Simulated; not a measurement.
# Quasiparticle gap of GaN (honeycomb multilayer)

Aim: the quasiparticle gap of GaN (honeycomb multilayer), starting from PBE.

Main program and level: unnamed code; PBE, then G0W0 on it, plane waves, PAW.

**1. The structure**

The cell holds 4 atoms: 2 Ga and 2 N. Cell: a = 3.267 Å, b = 3.267 Å, c = 28.100 Å, α = 90.0°, β = 90.0°, γ = 120.0°. Regions: layer 1 (GaN-hc), 2 atoms (1 Ga and 1 N); layer 2 (GaN-hc), 2 atoms (1 Ga and 1 N). Vacuum lies along c.

The structure was relaxed with PBE-D3(BJ). The runs that relaxed it are not among those shown. The Coulomb interaction is cut off across the vacuum.

**2. The PBE band structure**

Levels along a band path, at the cheap level, show where the edges lie and whether the meshes to come will hold them.

This step: DFT, PBE, plane waves, PAW; PAW set soft_1.

The input, input.yaml:

```yaml
crystal:
  lattice:
    - [3.2666589808, 0.0, 0.0]
    - [-1.6333294904, 2.8290096629, 0.0]
    - [0.0, 0.0, 28.1]
  atoms:
    - { symbol: Ga, position: [0.3333333333, 0.6666666667, 0.4589576017] }
    - { symbol: "N", position: [0.6666666667, 0.3333333333, 0.456421385] }
    - { symbol: Ga, position: [0.6666666667, 0.3333333333, 0.5410423983] }
    - { symbol: "N", position: [0.3333333333, 0.6666666667, 0.543578615] }
  periodic: [true, true, false]
kpoints:
  mp_grid: { grid: [6, 6, 1] }
  band_path:
    path:
      - [0, 0, 0]
      - [0.5, 0, 0]
      - [0.3333333333333, 0.3333333333333, 0]
      - [0, 0, 0]
    npoints: 10
hamiltonian:
  xc: pbe
  pseudopotentials: { kind: paw, paw: { folder: soft_1 } }
scf:
  occupations: { method: fermi_dirac, width: 0.02 }
  n_extra_bands: 5
output:
  eigenvalues: true
  write_density: true
  write_potential: true
  elf: true
  volumetric_format: npy
```

Launch:

```sh
> dft run input.yaml --threads 4 --pin off --max-ram 17510MiB --backend cpu --events-out ev --progress --plain --runs-dir out
```

Numbers of over 12 decimals in the logs are rounded to 6 here.

Output:

```text
scf.n_extra_bands = 5 over 18 filled bands (N_el = 36.0): the run solves 23 bands
Engine: dft, aarch64-unknown-linux-gnu
Pseudopotentials: kind: paw
Pseudopotential: Ga, paw, valence charge 13, recommended cutoff 420 eV (normal), soft_1/Ga.paw
Pseudopotential: N, paw, valence charge 5, recommended cutoff 420 eV (normal), soft_1/N.paw
Functional definition: PBE
  parameter kappa = 0.804
  parameter beta = 0.066725
  exchange = pbe_x(kappa = kappa, mu = beta*pi^2/3)
  correlation = pbe_c(beta = beta)
Crystal: 4 atoms, lattice volume = 259.684 Å³
Basis set: ecut = 420 eV, 5169 PW (Γ)
Bands: 23, of which v1, the nominal top of the filled ones, is band 18 counted from 1 (17 counted from 0)
Symmetry: 12 space group operations
Space group: P-3m1 (ITA 164), of the structure as read, at distance tolerance 6.4e-5 Å
k-points: 7 of 36
Non-local potential: Ga, projectors of the file, l = 0: 2, l = 1: 2, l = 2: 3, l = 3: 1
Non-local potential: N, projectors of the file, l = 0: 2, l = 1: 2, l = 2: 1
PAW form: soft (Blöchl's): semilocal exchange-correlation on the pseudo side does not see the compensation charge
PAW one-centre angular grid: Ga, 590 points (default); XC on 64 Gauss nodes
PAW one-centre angular grid: N, 110 points (default); XC on 64 Gauss nodes
Initial density: superposition of atomic densities (neutral atoms: chi_scale 0, normalization atom)
Initial wavefunctions: pseudopotential atomic-orbital guess
Functional: x = pbe(κ = 0.804, μ = 0.219515), c = pbe(β = 0.066725)
SCF iter   1: F=—  HF=-8339.372227 eV  |F-HF|=—  |Δ(HF+E_count)|=         —  Δρ=7.25e-2  dr2=1.67e1  ethr=3.10e-3  ⟨swp⟩=10.1  Hψ=1036  notcnv=0
preconditioner: auto → none  [insulator: Δε(μ)=3.920 eV  Ē_g=15.917 eV  σ=0.020 eV  W_gap=1.00  n_scr=16 (ndim 8)  ℏωp=13.8 eV  f_vac=0.756  D(μ)=0.00/eV (n_scr^D=0)  ε∞_Penn≈1.8]
SCF iter   2: F=—  HF=-8336.012610 eV  |F-HF|=—  |Δ(HF+E_count)|=    3.36e0  Δρ=4.93e-2  dr2=5.14e0  ethr=3.10e-3  ⟨swp⟩=4.3  Hψ=473  notcnv=0  defer=7
SCF iter   3: F=—  HF=-8334.674030 eV  |F-HF|=—  |Δ(HF+E_count)|=    1.34e0  Δρ=1.19e-2  dr2=1.96e-1  ethr=3.10e-3  ⟨swp⟩=3.4  Hψ=426  notcnv=0  defer=7
SCF iter   4: F=—  HF=-8334.710954 eV  |F-HF|=—  |Δ(HF+E_count)|=   3.69e-2  Δρ=4.20e-3  dr2=1.51e-1  ethr=5.44e-4  ⟨swp⟩=5.3  Hψ=472  notcnv=0  defer=7
SCF iter   5: F=—  HF=-8334.661856 eV  |F-HF|=—  |Δ(HF+E_count)|=   4.91e-2  Δρ=1.25e-3  dr2=7.23e-3  ethr=4.19e-4  ⟨swp⟩=4.6  Hψ=404  notcnv=0  defer=7
SCF iter   6: F=—  HF=-8334.659767 eV  |F-HF|=—  |Δ(HF+E_count)|=   2.09e-3  Δρ=3.93e-4  dr2=4.12e-4  ethr=2.01e-5  ⟨swp⟩=3.7  Hψ=406  notcnv=0  defer=7
SCF iter   7: F=—  HF=-8334.659844 eV  |F-HF|=—  |Δ(HF+E_count)|=   7.62e-5  Δρ=3.42e-4  dr2=5.97e-4  ethr=1.14e-6  ⟨swp⟩=3.6  Hψ=409  notcnv=0  defer=7
SCF iter   8: F=—  HF=-8334.659622 eV  |F-HF|=—  |Δ(HF+E_count)|=   2.21e-4  Δρ=4.75e-5  dr2=5.73e-6  ethr=1.14e-6  ⟨swp⟩=2.9  Hψ=317  notcnv=0  defer=7
SCF iter   9: F=—  HF=-8334.659625 eV  |F-HF|=—  |Δ(HF+E_count)|=   3.00e-6  Δρ=8.28e-6  dr2=2.61e-7  ethr=1.59e-8  ⟨swp⟩=3.0  Hψ=348  notcnv=0  defer=7
SCF iter  10: F=-8334.659625 eV  HF=-8334.659625 eV  |F-HF|=2.03e-9  |Δ(HF+E_count)|=   1.18e-7  Δρ=7.52e-7  dr2=1.53e-9  ethr=2.78e-10  ⟨swp⟩=15.6  Hψ=865  notcnv=0
SCF 1 converged in 10 iterations: F = -8334.659625 eV  dr2 = 1.53e-9
  greatest PAW one-centre occupation: 0.995 electrons in one spin orbital (limit 2), on the Ga atom at site 2 (counted from 0), in its partial waves of l = 2
NSCF: frozen V_eff on 31 k-points
WARN: The output density's exchange-correlation potential varies sharply where the density is thin. Do not read a vacuum level from v_tot or v_xc, or from such a field of the output density. On a cell that repeats whose density bears no net charge and no dipole along the vacuum's axis use v_es (v_loc + v_h of the components); under efield.dipole_correction with no amplitude use v_es + v_field, which holds any externa [...]
SCF converged after 10 iterations
Free energy (F): -8334.659625 eV
Harris-Foulkes:  -8334.659625 eV  (|F-HF|=2.03e-9)
Internal energy: -8334.659625 eV  (E = F + TS)
E sigma→0 (E₀):  -8334.659625 eV
Fermi energy:    -4.322500 eV
--- Per-component energies (eV) ---
  E_band       = -547.223430
  E_kinetic    = 478.836558
  E_local      = -73914.500455  (includes V_loc(G=0)·N_el)
  E_nonlocal   = -110.378039
  E_hartree    = 37063.869965
  E_xc         = -243.336410
  E_vxc        = -259.951013  (∫ρ·V_xc dr)
  E_paw        = -4247.383656  (= ΣΔE_a)
  E_vpaw       = -868.970787  (= ΣTr[D̂ρ^β])
  E_aug_tail   = 0.001391  (compensation charges beyond the density's cutoff)
  E_ewald      = 32638.231022
  E_smearing   = -0.000000  (= −TS)
  E_closure    = 0.000000  (closes the sum)
  Σ components = -8334.659625   (vs F -8334.659625, Δ=0.00e0)
--- Band table (eV; the first three rows and the last of 7) ---
  k-point 0: bands = [... 14 lower, -6.2516, -6.2516, -5.6725, -5.6725, -3.2904, -1.6961 (-1.6960°), -0.5524 (-0.5553°), -0.2365, ... 1 higher]
  k-point 1: bands = [... 14 lower, -7.3363, -6.7954, -6.0793, -5.7244, -1.9285, -1.0085 (-1.0085°), 0.0929 (0.0891°), 0.3227, ... 1 higher]
  k-point 2: bands = [... 14 lower, -7.8029, -7.6975, -6.8247, -5.4283, -0.9581, -0.4908, 0.4890 (0.4891°), 1.4897, ... 1 higher]
  k-point 6: bands = [... 14 lower, -10.3622, -9.0111, -6.0216, -6.0216, 0.6992, 0.6992, 2.4330, 2.5477, ... 1 higher]
  ° read free of the cell's end (the report's vacuum.weakly_bound_levels)
```

Elapsed: 1.7 s, on 4 threads of Arm Neoverse V2, shared host; peak memory 0.52 GiB; 6.2 s of CPU time.

In the SCF lines HF is the Harris–Foulkes energy and dr2 the Hartree energy of the density residual, in eV; the loop may stop once dr2 is under the threshold and the program's other checks hold. Hψ counts applications of the Hamiltonian.

This step gave:

* filled bands: 18
* gap: 2.041 eV
* valence top at: k = (0.200, 0.200, 0.000)
* conduction bottom at: Γ
* least direct gap: 2.382 eV
* cell height: 28.10 Å
* thickness between outer atoms: 2.449 Å
* ionisation potential (top face): 5.331 eV
* electron affinity (top face): 3.290 eV

The gap is indirect, with the least direct gap 0.34 eV higher.

Electronic bands along the path, in eV, zero at the top of the highest nominally filled band:

```
  point  band 15  band 16  band 17  band 18  band 19  band 20  band 21  band 22
      Γ    -0.92    -0.92    -0.34    -0.34     2.04     3.64     4.78     5.09
halfway    -2.77    -1.94    -1.13    -0.20     4.19     4.52     5.75     6.30
      M    -2.76    -1.84    -1.63    -0.28     4.04     5.33     6.26     6.30
halfway    -3.89    -2.81    -1.32    -0.28     4.98     6.19     6.61     7.11
      K    -5.03    -3.68    -0.69    -0.69     6.03     6.03     7.76     7.88
halfway    -2.84    -2.41    -1.74    -0.06     4.79     4.80     6.47     6.64
      Γ    -0.92    -0.92    -0.34    -0.34     2.04     3.64     4.78     5.09
```

Electrostatic potential energy in the ca plane at fractional y = 0.333, with atoms of N and Ga within 0.2 Å of it. With pseudopotentials it is smooth inside the atoms' cores, unlike the true potential.

Ten even steps from '0' (-16 eV) to '9' (1 eV), each cell a mean:
```
99999999999999999999852477522225899999999999
99999999999999999999500056259951689999999999
99999999999999999999300036179981689999999999
99999999999999999999600057249952689999999999
99999999999999999999853477622236899999999999
99999999999999999998742357776678999999999999
99999999999999999988631257887789999999999999
99999999999999999998753467765578999999999999
```
Columns run along c (16.0 Å, from fractional 0.17 to 0.74 of the cell; values clipped at the 3rd and 97th percentile), rows up along a (3.3 Å). Atoms in or near the plane, at fractional coordinates: N at (0.46, 0.67), Ga at (0.54, 0.67).

ELF in the ca plane at fractional y = 0.333, with atoms of N and Ga within 0.2 Å of it. It is the smooth field of the valence electrons, not physical close to the nuclei.

Ten even steps from '0' (0.00) to '9' (0.81), each cell a mean:
```
00000000000000000135788862122222210000000000
00000000000000001257996994210012210000000000
00000000000000001358972795210012210000000000
00000000000000001247997984210022210000000000
00000000000000000135788752123333210000000000
00000000000000000012333321245664310000000000
00000000000000000001222211256765310000000000
00000000000000000012333321245554210000000000
```
Columns run along c (16.0 Å, from fractional 0.17 to 0.74 of the cell), rows up along a (3.3 Å). Atoms in or near the plane, at fractional coordinates: N at (0.46, 0.67), Ga at (0.54, 0.67).

**3. G0W0 on the 6×6×1 mesh**

Now the one-shot GW correction: screening in the RPA, then the self-energy of the levels asked for. This step takes PAW set soft_1 files.

This step: G0W0 on PBE, plane waves, PAW; PAW set soft_1.

input.yaml, the sections that differ from step 2:

```yaml
kpoints:
  mp_grid: { grid: [6, 6, 1] }
scf:
  occupations: { method: fixed }
  convergence: { dr2_threshold: 1.0e-10 }
gw:
  n_empty_bands: 309
  ecut_chi: 65.0
  qp_bands: [v2, c2]
  qp_kpoints: band_edges
  screening: { model: contour_deformation }
# crystal, hamiltonian: as in step 2
# output: removed
```

Output:

```text
[...]
Crystal: 4 atoms, lattice volume = 259.684 Å³
Basis set: ecut = 420 eV, 5169 PW (Γ)
Bands: 22, of which v1, the nominal top of the filled ones, is band 18 counted from 1 (17 counted from 0)
Symmetry: 12 space group operations
[...]
k-points: 7 of 36
[...]
SCF iter   1: F=—  HF=-8339.372371 eV  |F-HF|=—  |Δ(HF+E_count)|=         —  Δρ=7.25e-2  dr2=1.67e1  ethr=3.10e-3  ⟨swp⟩=6.0  Hψ=762  notcnv=0  defer=12
[...]
SCF iter  13: F=-8334.659625 eV  HF=-8334.659625 eV  |F-HF|=1.82e-11  |Δ(HF+E_count)|=  1.35e-10  Δρ=7.73e-8  dr2=1.45e-11  ethr=1.00e-12  ⟨swp⟩=10.0  Hψ=784  notcnv=0
SCF 1 converged in 13 iterations: F = -8334.659625 eV  dr2 = 1.45e-11
[...]
NSCF: frozen V_eff on 7 k-points
G₀W₀ screening: q 1/7
[... further progress lines ...]
SCF converged after 13 iterations
Free energy (F): -8334.659625 eV
[...]
Internal energy: -8334.659625 eV  (E = F + TS)
E sigma→0 (E₀):  -8334.659625 eV
Fermi energy:    -5.394707 eV
[...]
--- Band table (eV; the first three rows and the last of 7) ---
  k-point 0: bands = [... 14 lower, -6.2516, -6.2516, -5.6725, -5.6725, -3.2904, -1.6961 (-1.6960°), -0.5524, -0.2365]
  k-point 1: bands = [... 14 lower, -7.3363, -6.7954, -6.0793, -5.7244, -1.9285, -1.0085 (-1.0085°), 0.0929, 0.3227]
  k-point 2: bands = [... 14 lower, -7.8029, -7.6975, -6.8247, -5.4283, -0.9581, -0.4908, 0.4890, 1.4897]
  k-point 6: bands = [... 14 lower, -10.3622, -9.0111, -6.0216, -6.0216, 0.6992, 0.6992, 2.4330, 2.5477]
  ° read free of the cell's end (the report's vacuum.weakly_bound_levels)
--- G₀W₀: contour deformation, 6 samples at zero and on the imaginary axis and 2 off it, 36 q-points, 309 empty bands' worth ---
  eigenvalues of the whole cell's RPA ε∞ on this k-mesh (on a slab, of 1 + 4πα/V) = 1.1559, 2.1137, 2.1137; static W/v taken at q = 0 is 0.637966
  bands read: the sum over 327 bands ends inside a degenerate multiplet in 2 slots, whose members it reads at an even weight; the widest, k=0: bands 327 to 328 (counted from 1) at 1/2 each
  gw.qp_kpoints: band_edges: 7 of 7 stored k-points solved, in 1 pass; an edge of the gap read off the rows below is read off those points alone
    ik  band        ε_KS         Σx   Σc(E_QP)       V_xc       Z   E_QP_lin       E_QP  E_QP is
     0    17     -5.6725   -24.1481     3.0522   -20.4514  0.7601    -6.3261    -6.3169  root
     0    18     -5.6725   -24.1481     3.0522   -20.4514  0.7601    -6.3261    -6.3169  root
     0    19     -3.2904    -9.8368    -2.9756   -13.7728  0.8033    -2.3102    -2.3300  root
     0    20     -1.6961   -11.1662    -3.2251   -15.7316  0.7825    -0.3040    -0.3557  root
     1    17     -6.0793   -23.5364     3.1267   -19.7428  0.7575    -6.7566    -6.7463  root
     1    18     -5.7244   -20.5003     3.0800   -16.7167  0.7500    -6.4407    -6.4279  root
     1    19     -1.9285    -9.6816    -2.9292   -13.6319  0.7968    -0.8824    -0.9074  root
     1    20     -1.0085    -8.2771    -2.9338   -12.3023  0.7948     0.1161     0.0830  root
     2    17     -6.8247   -22.5097     3.2837   -18.5304  0.7516    -7.5325    -7.5202  root
     2    18     -5.4283   -21.2436     3.1911   -17.4011  0.7470    -6.0902    -6.0796  root
     2    19     -0.9581    -7.5725    -3.4158   -11.9189  0.7998    -0.0059    -0.0275  root
     2    20     -0.4908    -8.8947    -3.5397   -13.5409  0.7902     0.6500     0.6156  root
     3    17     -6.9608   -20.4628     3.4342   -16.2071  0.7346    -7.8031    -7.7823  root
     3    18     -5.6145   -21.4800     3.2720   -17.5110  0.7450    -6.3242    -6.3115  root
     3    19     -1.2940    -7.9348    -3.5714   -12.3781  0.8033    -0.4044    -0.4222  root
     3    20      0.0034    -9.6270    -3.8521   -14.6547  0.7870     1.2180     1.1790  root
     4    17     -7.0664   -22.2830     3.2864   -18.2458  0.7502    -7.8322    -7.8172  root
     4    18     -5.3947   -21.1273     3.1599   -17.3253  0.7481    -6.0469    -6.0368  root
     4    19     -0.5401    -8.3012    -3.2052   -12.5616  0.7924     0.5464     0.5152  root
     4    20     -0.5339    -6.0098    -3.0439    -9.9114  0.8035     0.3417     0.3237  root
     5    17     -6.9551   -20.3947     3.4053   -16.1569  0.7357    -7.8070    -7.7876  root
     5    18     -5.4672   -21.6405     3.2566   -17.7360  0.7455    -6.1256    -6.1151  root
     5    19     -0.3425    -6.8210    -3.5579   -11.2525  0.7969     0.5499     0.5311  root
     5    20      0.6984    -7.7931    -3.7191   -12.6175  0.7735     1.8400     1.8037  root
     6    17     -6.0216   -21.1646     3.2893   -17.1519  0.7429    -6.7590    -6.7449  root
     6    18     -6.0216   -21.1646     3.2893   -17.1519  0.7429    -6.7590    -6.7449  root
     6    19      0.6992    -6.7948    -3.7958   -11.5710  0.7807     1.7071     1.6796  root
     6    20      0.6992    -6.7948    -3.7958   -11.5710  0.7807     1.7071     1.6796  root
```

It took 41 s on 4 threads; peak memory 1.6 GiB.

Numbers from this step:

| Property | Result |
| --- | --- |
| bands summed | 327 |
| plane waves in the screening matrix | 301 |
| q-points in the mesh | 36 |
| G0W0 gap on the mesh | 3.707 eV |
| k of the valence top | 0.1667, 0.1667, 0 |
| k of the conduction bottom | 0, 0, 0 |
| starting gap on the mesh | 2.104 eV |
| Z at the valence top | 0.7481 |
| Z at the conduction bottom | 0.8033 |
| least direct G0W0 gap on the computed points | 3.987 eV |

The gap on the mesh goes from 2.10 eV to 3.71 eV, a correction of +1.60 eV. Between the two edge states, bare exchange in place of the xc potential would open the gap by 7.74 eV, and correlation takes back 6.14 eV. The start differs from the 2.04 eV found before because this mesh misses an edge.

(Continued in part 2 of 2.)

[Paths, hosts, dates, memory and timing lines, banners, echoed tables and standing remarks are left out of the program output.]

[Logs are printed without paths, hosts, clocks, repeated set-up lines and the standing remarks that a program may print on its own settings, such as how far it seeks lower states.]

[Runs of the session that timed out or met a known fault of the program may be left out.]

[Cells called generated may have been cut or substituted from an entry of the Crystallography Open Database or the Materials Project.]

[Hosts, paths, dates, database ids (printed as entryN), source tags and the programs' standing remarks are cut or masked in the printed files.]
